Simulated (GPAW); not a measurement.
**Dielectric function and optical constants of ZnO (zincite)**

Aim: the dielectric function of ZnO (zincite), and the optical constants that follow from it.

Calculated with GPAW 26.7.0; DFT, PBE, plane-wave PAW (GPAW data sets), scalar-relativistic, RPA, optical limit.

## Step 1: Starting point

It takes space group P6_3mc (No. 186, hexagonal). The conventional cell has a = 3.249 Å, b = 3.249 Å, c = 5.206 Å, α = 90.00°, β = 90.00°, γ = 120.00°. Nearest to Zn lie 4 O at 1.97 to 1.98 Å. Nearest to O lie 4 Zn at 1.97 to 1.98 Å. Farther neighbours and most contacts between anions are not listed.

## Step 2: Ground state

The self-consistent density comes first; it also tells whether there is a gap, which decides the occupations and the need for a Drude term.

This step: DFT, PBE, plane-wave PAW (GPAW data sets), scalar-relativistic, ground state (GPAW 26.7.0).

The input, gs.py:

```python
from ase import Atoms
from ase.dft.bandgap import bandgap
from gpaw import GPAW, PW, FermiDirac

atoms = Atoms(['Zn', 'Zn', 'O', 'O'],
              cell=[[3.249308000000, 0.000000000000, 0.000000000000],
                    [-1.624654000000, 2.813983272700, 0.000000000000],
                    [0.000000000000, 0.000000000000, 5.205709000000]],
              scaled_positions=[[0.666666666700, 0.333333333300, 0.000000000000],
                                [0.333333333300, 0.666666666700, 0.500000000000],
                                [0.333333333300, 0.666666666700, 0.879010000000],
                                [0.666666666700, 0.333333333300, 0.379010000000]],
              pbc=[True, True, True])
atoms.calc = GPAW(mode=PW(500), xc='PBE', kpts={'size': (9, 9, 5), 'gamma': True},
                  occupations=FermiDirac(0.05), maxiter=150, txt='gs.txt')
print('energy (eV)', atoms.get_potential_energy())
print('Fermi level (eV)', atoms.calc.get_fermi_level())
print('valence electrons', atoms.calc.get_number_of_electrons())
print('gap (eV)', bandgap(atoms.calc, output=None)[0])
print('direct gap (eV)', bandgap(atoms.calc, direct=True, output=None)[0])
atoms.calc.write('gs.gpw')
```

Run with:

```
$ OMP_NUM_THREADS=1 python gs.py
```

Numbers of over 12 decimals in the logs are rounded to 6 here.

Log:

```text
__  _  _
 | _ |_)|_||  |
 |__||  | ||/\| - 26.7.0

Versions:
  Python: 3.12.14
  ASE:    3.29.0
  Numpy:  2.5.5
  Scipy:  1.18.1
  Libxc:  7.0.0

Input parameters:
  mode=PW(ecut=500.0),
  kpts=MonkhorstPack(size=(9, 9, 5), gamma=True),
  maxiter=150,
  occupations=Occupations(name='fermi-dirac', width=0.05, fixmagmom=False),
  xc=XC(name='PBE')

Diagonalizing LCAO Hamiltonian
Converting LCAO to pw mode

        O

        Zn

           O

           Zn

Atoms  # Å, Bohr magnetons
|   | symbol |         x |        y |        z |    initial magnetic moments |
| 0 |     Zn |  1.624654 | 0.937994 | 0.000000 | ( 0.0000,  0.0000,  0.0000) |
| 1 |     Zn | -0.000000 | 1.875989 | 2.602854 | ( 0.0000,  0.0000,  0.0000) |
| 2 |      O | -0.000000 | 1.875989 | 4.575870 | ( 0.0000,  0.0000,  0.0000) |
| 3 |      O |  1.624654 | 0.937994 | 1.973016 | ( 0.0000,  0.0000,  0.0000) |

Unit cell  # Å
| periodic |         x |        y |        z |  lengths |     angles |
|      yes |  3.249308 | 0.000000 | 0.000000 | 3.249308 |  90.000000 |
|      yes | -1.624654 | 2.813983 | 0.000000 | 3.249308 |  90.000000 |
|      yes |  0.000000 | 0.000000 | 5.205709 | 5.205709 | 120.000000 |

Number of symmetries: 6
Symmetry operations  # r_c * U_cc + t_c -> r_c
|   | kind |            matrix            |
| 0 |  σ   |  1, 1, 0,  0,-1, 0,  0, 0, 1 |
| 1 |  E   |  1, 0, 0,  0, 1, 0,  0, 0, 1 |
| 2 |  C3  |  0, 1, 0, -1,-1, 0,  0, 0, 1 |
| 3 |  σ   |  0,-1, 0, -1, 0, 0,  0, 0, 1 |
| 4 |  σ   | -1, 0, 0,  1, 1, 0,  0, 0, 1 |
| 5 |  C3  | -1,-1, 0,  1, 0, 0,  0, 0, 1 |

BZ-sampling:
  Number of BZ points: 405
  Number of IBZ points: 50

  Monkhorst-Pack size: [9, 9, 5]
  Monkhorst-Pack shift: [0, 0, 0]

K-points  # in reciprocal-cell coordinates
|     |                                coordinates |     weight |
|   0 | (  0.00000000,   0.00000000,   0.00000000) | 0.00246914 |
|   1 | (  0.00000000,   0.00000000,   0.20000000) | 0.00493827 |
|   2 | (  0.00000000,   0.00000000,   0.40000000) | 0.00493827 |
|   3 | (  0.11111111,   0.00000000,  -0.40000000) | 0.01481481 |
|   4 | (  0.11111111,   0.00000000,  -0.20000000) | 0.01481481 |
|   5 | (  0.11111111,   0.00000000,   0.00000000) | 0.01481481 |
|   6 | (  0.11111111,   0.00000000,   0.20000000) | 0.01481481 |
|   7 | (  0.11111111,   0.00000000,   0.40000000) | 0.01481481 |
|   8 | (  0.22222222,  -0.11111111,   0.00000000) | 0.01481481 |
|   9 | (  0.22222222,  -0.11111111,   0.20000000) | 0.02962963 |
| ... |                                            |            |
|  49 | (  0.44444444,   0.44444444,   0.40000000) | 0.02962963 |

Plane wave coefficients: 1228
Cutoff: 500.0 eV

Spin-components: 1 (collinear spins)
Bands:           26
Projectors:      22
Spin-degeneracy: 2
Datatype:        complex128

Parallelization:
  kpt:    1
  domain: 1
  band:   1

Density:
  Valence electrons: 36.0
  Components: 1
  Grid points: [18 18 27]
  Charge: 0.0  # |e|

Potential:
  Grid points: [18 18 27]

species:
  Zn:
    name:    Zinc
    id:
    Z:       30.0
    valence: 12
    core:    18
    charge:  0.0  # [|e|]
    compensation charges:
      type: gauss
      rc: 0.37  # [Å]
      lmax: 2
    cutoffs:
      filter: 2.14  # [Å]
      core: 2.28  # [Å]
    projectors
    | kind |    occ | energy [eV] | rcut [Å] |
    |   4s |  2.000 |      -5.977 |    1.286 |
    |   4p |  0.000 |      -1.117 |    1.270 |
    |   3d | 10.000 |     -10.142 |    1.180 |
    |    s |        |      21.234 |    1.286 |
    |    p |        |      26.095 |    1.270 |
    |    d |        |      17.070 |    1.180 |

    Using partial waves for Zn as LCAO basis

  O:
    name:    Oxygen
    id:
    Z:       8.0
    valence: 6
    core:    2
    charge:  0.0  # [|e|]
    compensation charges:
      type: gauss
      rc: 0.21  # [Å]
      lmax: 2
    cutoffs:
      filter: 1.17  # [Å]
      core: 0.83  # [Å]
    projectors
    | kind |    occ | energy [eV] | rcut [Å] |
    |   2s |  2.000 |     -23.961 |    0.688 |
    |   2p |  4.000 |      -9.029 |    0.598 |
    |    s |        |       3.251 |    0.688 |
    |    p |        |      18.182 |    0.598 |
    |    d |        |       0.000 |    0.619 |

    Using partial waves for O as LCAO basis

Reference energy: -101804.357908  # eV

eigensolver:
  PPCG
  Converge bands: occupied
  niter=2

density mixing:
  MSR1-Mixer
  Pratt-step length: 0.05
  Maximum mixing coefficient: 0.75
  Old densities: 10
  SVD Regularization: 0.005
  Good broyden scale: 1.0
  Trust region scale: 1.0
  Backstep threshold: 4.0
  History deletion threshold: 6.0
  Fourier metric: weight=20.0, sigma=0.015

occupation numbers:
  Fermi-Dirac:
    width: 0.0500  # eV

poisson solver:
  ecut: 4000.0  # eV

xc functional:
  name: PBE with 2 nearest neighbor stencil

convergence criteria:
- Maximum [total energy] change in last 3 cyles: 0.0005 eV / valence electron
- Maximum integral of absolute [dens]ity change: 0.0001 electrons / valence electron
- Maximum integral of absolute [eigenst]ate change: 4e-08 eV^2 / valence electron
maximum number of iterations: 150

SCF iterations
|iter     |      energy | eigst |  dens |
|iter:   1||  -20.543559 | +0.23 |       |
|iter:   2||  -19.708311 | -1.34 | -0.99 |
|iter:   3||  -17.628248 | -0.35 | -1.04 |
|iter:   4||  -17.619992 | -2.92 | -1.62 |
|iter:   5||  -17.622370c| -2.39 | -1.88 |
|iter:   6||  -17.622509c| -4.28 | -2.97 |
|iter:   7||  -17.622640c| -5.27 | -3.31 |
|iter:   8||  -17.622671c| -5.66 | -3.63 |
|iter:   9||  -17.622671c| -7.11 | -4.81c|
|iter:  10||  -17.622671c| -8.56c| -4.97c|

Converged in 10 steps
SCF loop duration: 25.642 s (2.564 s/step)
Energy contributions relative to reference atoms: (reference = -101804.357908)

Energy contributions:
  Kinetic:          37.941331
  Coulomb:         -31.704161
  Zero:              0.020882
  External:          0.000000
  Xc:              -23.880721
  Entropy:          -0.000005
  Spinorbit:         0.000000
  ----------------------------
  Free energy:     -17.622673
  Extrapolated:    -17.622671

dipole moment: (-0.000029, 0.000017, -8.224319)  # |e|*Ang

Fermi level: 4.350
Eigenvalues  # (at kpt = [0.000, 0.000, 0.000])
| band index |      eig [eV] | occ [0-2] |
|          0 |       -14.187 |     2.000 |
|        ... |               |           |
|         10 |        -0.361 |     2.000 |
|         11 |        -0.361 |     2.000 |
|         12 |        -0.095 |     2.000 |
|         13 |         3.116 |     2.000 |
|         14 |         3.116 |     2.000 |
|         15 |         3.853 |     2.000 |
|         16 |         3.924 |     2.000 |
|         17 |         3.924 |     2.000 |
|         18 |         4.691 |     0.002 |
|         19 |         9.122 |     0.000 |
|         20 |        12.185 |     0.000 |
|         21 |        16.770 |     0.000 |
|         22 |        16.770 |     0.000 |
|         23 |        18.031 |     0.000 |
|         24 |        18.042 |     0.000 |
|         25 |        18.042 |     0.000 |

Gap: 0.767 eV
Transition (v -> c):
  (s=0, k=0, n=17, [0.00, 0.00, 0.00]) -> (s=0, k=0, n=18, [0.00, 0.00, 0.00])
No difference between direct/indirect transitions

--- standard output ---
energy (eV) -17.622671
Fermi level (eV) 4.349640
valence electrons 36.0
gap (eV) 0.767289
direct gap (eV) 0.767289
```

Run time: 27 s. Hardware: 1 thread of Arm Neoverse V2, shared host; peak memory 0.19 GiB.

Numbers from this step:

```
energy                 : -17.62 eV
Fermi energy           : 4.350 eV
gap on the k-mesh      : 0.7673 eV
direct gap on the mesh : 0.7673 eV
electrons              : 36
```

There is a gap, 0.77 eV on this mesh (points off the mesh can give less), so no carriers' term is needed.

## Step 3: Bands for the response

The response needs many more empty bands than the density does.

This step: DFT, PBE, plane-wave PAW (GPAW data sets), scalar-relativistic, bands at fixed density (GPAW 26.7.0).

The input, nscf.py:

```python
from ase.dft.bandgap import bandgap
from gpaw import GPAW, FermiDirac

calc = GPAW('gs.gpw').fixed_density(kpts={'size': (12, 12, 6), 'gamma': True}, nbands=48, convergence={'bands': 42},
                                    occupations=FermiDirac(0.001), txt='nscf.txt')
print('gap (eV)', bandgap(calc, output=None)[0])
print('direct gap (eV)', bandgap(calc, direct=True, output=None)[0])
print('top band over the Fermi level (eV)', min(calc.get_eigenvalues(kpt=k)[41] for k in range(len(calc.get_ibz_k_points()))) - calc.get_fermi_level())
calc.write('full.gpw', mode='all')
```

Run with:

```
$ OMP_NUM_THREADS=1 python nscf.py
```

Log:

```text
Diagonalizing LCAO Hamiltonian
Converting LCAO to pw mode
convergence criteria:
- Maximum integral of absolute [eigenst]ate change: 4e-08 eV^2 / valence electron
maximum number of iterations: 150

SCF iterations
|iter     |      energy | eigst |  dens |
|iter:   1||             | +3.55 |       |
|iter:   2||             | +2.52 |       |
|iter:   3||             | +1.98 |       |
|iter:   4||             | +1.28 |       |
|iter:   5||             | +0.61 |       |
|iter:   6||             | -0.13 |       |
|iter:   7||             | -0.79 |       |
|iter:   8||             | -1.49 |       |
|iter:   9||             | -2.11 |       |
|iter:  10||             | -2.78 |       |
|iter:  11||             | -3.38 |       |
|iter:  12||             | -4.01 |       |
|iter:  13||             | -4.61 |       |
|iter:  14||             | -5.25 |       |
|iter:  15||             | -5.84 |       |
|iter:  16||             | -6.47 |       |
|iter:  17||             | -7.08 |       |
|iter:  18||             | -7.73c|       |
SCF steps: 18
  __  _  _
 | _ |_)|_||  |
 |__||  | ||/\| - 26.7.0

Versions:
  Python: 3.12.14
  ASE:    3.29.0
  Numpy:  2.5.5
  Scipy:  1.18.1
  Libxc:  7.0.0

Input parameters:
  mode=PW(ecut=500.0),
  convergence={'bands': 42},
  gpts=array([18, 18, 27]),
  kpts=MonkhorstPack(size=(12, 12, 6), gamma=True),
  maxiter=150,
  nbands=48,
  occupations=Occupations(name='fermi-dirac', width=0.001, fixmagmom=False),
  parallel={},
  xc=XC(name='PBE')

--- standard output ---
gap (eV) 0.767289
direct gap (eV) 0.767289
top band over the Fermi level (eV) 30.130682
```

Elapsed: 2.5 min, on 1 thread; peak memory 0.3 GiB.

(Part 1 of 2 ends here.)

[Machine, clock and banner lines and Python warnings are left out of the logs.]

[Logs are printed without paths, hosts, clocks, repeated set-up lines and the standing remarks that a program may print on its own settings, such as how far it seeks lower states.]

[Hosts, paths, dates, database ids (printed as entryN), source tags and the programs' standing remarks are cut or masked in the printed files.]
